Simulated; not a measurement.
# From response functions to U, by hand: EuO in the rock-salt structure

Given the printed responses of EuO in the rock-salt structure, obtain U by hand and check it against the program.

Program: an electronic-structure code. Level of theory: PBE, U by linear response; plane waves, U on orthogonalised atomic orbitals unless named otherwise, collinear spin, no spin–orbit coupling. Results are calculated unless marked as measured.

**1. Set-up**

It takes space group Fm-3m (No. 225, cubic). Conventional cell: a = 5.102 Å, b = 5.102 Å, c = 5.102 Å, α = 90.00°, β = 90.00°, γ = 90.00°. Nearest to Eu lie 6 O at 2.55 Å. O has 6 Eu at 2.55 Å nearest. rocksalt prototype, lattice guessed from radii. Farther neighbours and most contacts between anions are not listed.

This cell was built for the study (rocksalt prototype, lattice guessed from radii), not taken from an experiment; the compound need not form in this structure.

The cell was relaxed beforehand under PBEsol with U = 7.2 eV on Eu f, ortho-atomic projectors, from parallel moments.

**2. The response run**

The input, input.yaml:

```yaml
crystal:
  lattice:
    - [0.0, 2.551046396, 2.551046396]
    - [2.551046396, 0.0, 2.551046396]
    - [2.551046396, 2.551046396, 0.0]
  atoms:
    - { symbol: Eu, position: [0.0, 0.0, 0.0], spin: 7.4 }
    - { symbol: O, position: [0.5, 0.5, 0.5] }
magnetization:
  spin_polarized: true
kpoints:
  mp_grid: { grid: [6, 6, 6] }
hamiltonian:
  xc: pbe
  hubbard:
    sites: [{ species: Eu, l: f, u_eff: linear-response }]
    projectors: ortho-atomic
    lr: { qmesh: [2, 2, 2] }
scf:
  occupations: { method: fermi_dirac, width: 0.05 }
output:
  eigenvalues: true
```

Run with:

```sh
dft run input.yaml --threads 4 --pin off --max-ram 8192MiB --backend cpu --events-out ev --progress --plain --runs-dir out
```

Numbers of over 12 decimals in the logs are rounded to 6 here.

The program printed:

```text
Engine: dft, aarch64-unknown-linux-gnu
Pseudopotentials: kind: paw
Pseudopotential: Eu, paw, valence charge 17, recommended cutoff 420 eV (normal), Eu.paw
Pseudopotential: O, paw, valence charge 6, recommended cutoff 420 eV (normal), O.paw
Functional definition: PBE
  parameter kappa = 0.804
  parameter beta = 0.066725
  exchange = pbe_x(kappa = kappa, mu = beta*pi^2/3)
[...]
k-point 1 ↑: bands = [... 8 lower, 11.1849, 11.5325, 11.5325, 11.6220, 12.2011, 12.3227, 12.3227, 15.7545, ... 4 higher]
  k-point 2 ↑: bands = [... 8 lower, 11.2790, 11.3921, 11.3921, 11.6272, 11.7249, 11.7711, 11.7711, 16.6967, ... 4 higher]
  k-point 15 ↓: bands = [... 8 lower, 15.6326, 18.8354, 19.9091, 22.7235, 23.0541, 23.6362, 23.6730, 23.8562, ... 4 higher]
Occupation matrices written to <dir>
[key lines of the parts left out:]
SCF converged after 12 iterations
Magnetization: 7.0000 μB (15.0000 up, 8.0000 down)
Free energy (F): -9336.424761 eV
Fermi energy:    13.022545 eV
```

It took 6.3 s on 4 threads of Arm Neoverse V2, shared host; peak memory 0.4 GiB; 22 s of CPU time.

The cell holds one Eu shell, so at each wavevector the bare response χ₀ and the screened one χ are single numbers (electrons per eV of shift):

| q (fractions) | weight | χ₀ | χ |
| --- | --- | --- | --- |
| 0 0 0 | 0.125 | -0.1805 | -0.08913 |
| 0 0 -0.5 | 0.5 | -0.8057 | -0.1093 |
| 0 -0.5 -0.5 | 0.375 | -0.8718 | -0.1057 |

**3. U from the wavevectors**

In the supercell that the mesh stands for, the matrices χ₀ and χ are diagonal in q. The on-site element of χ₀⁻¹ − χ⁻¹ is then the weighted mean of 1/χ₀(q) − 1/χ(q):

| q | 1/χ₀ | 1/χ | difference (eV) | × weight |
| --- | --- | --- | --- | --- |
| 0 0 0 | -5.540 | -11.220 | 5.679 | 0.710 |
| 0 0 -0.5 | -1.241 | -9.149 | 7.908 | 3.954 |
| 0 -0.5 -0.5 | -1.147 | -9.461 | 8.314 | 3.118 |

The sum is U = 7.78 eV.

**4. What came out**

| Quantity | Value |
| --- | --- |
| U by hand | 7.78 eV |
| the program's plain matrix element | 7.78 eV |
| the U that it reports | 8.07 eV |

In words: The hand sum gives 7.78 eV against the program's plain element of 7.78 eV; it reports 8.07 eV, after a correction for the finite mesh. The point q = 0 alone, where all images are shifted together, would give 5.68 eV. Inverting the averaged responses instead, 1/⟨χ₀⟩ − 1/⟨χ⟩ = 8.16 eV, leaves out how a shift on one site moves its neighbours. U belongs to the state on which the response was measured and to the projectors (ortho-atomic); the state printed in the log is the closing SCF at the computed U. The cell was built from a prototype and relaxed; a distortion that needs a larger cell, or another structure that the compound may prefer, is not captured.

1 further run of the session is left out of this account and of its counts and ranges: runs hit by known faults of a program or its files, repeats, responses too ill-conditioned to give a U, cells squeezed past sense, harmless faults, or fits whose shells could not be counted again from the structure.

[Logs and program files are shortened in this print: banners, set-up blocks, solver, clock and traceback lines can be left out without a mark of their own.]

[Logs are printed without paths, hosts, clocks, repeated set-up lines and the standing remarks that a program may print on its own settings, such as how far it seeks lower states.]

[Hosts, paths, dates, database ids (printed as entryN), source tags and the programs' standing remarks are cut or masked in the printed files.]

[Where a cell is said to come from a database of computed structures, the database is the Materials Project.]
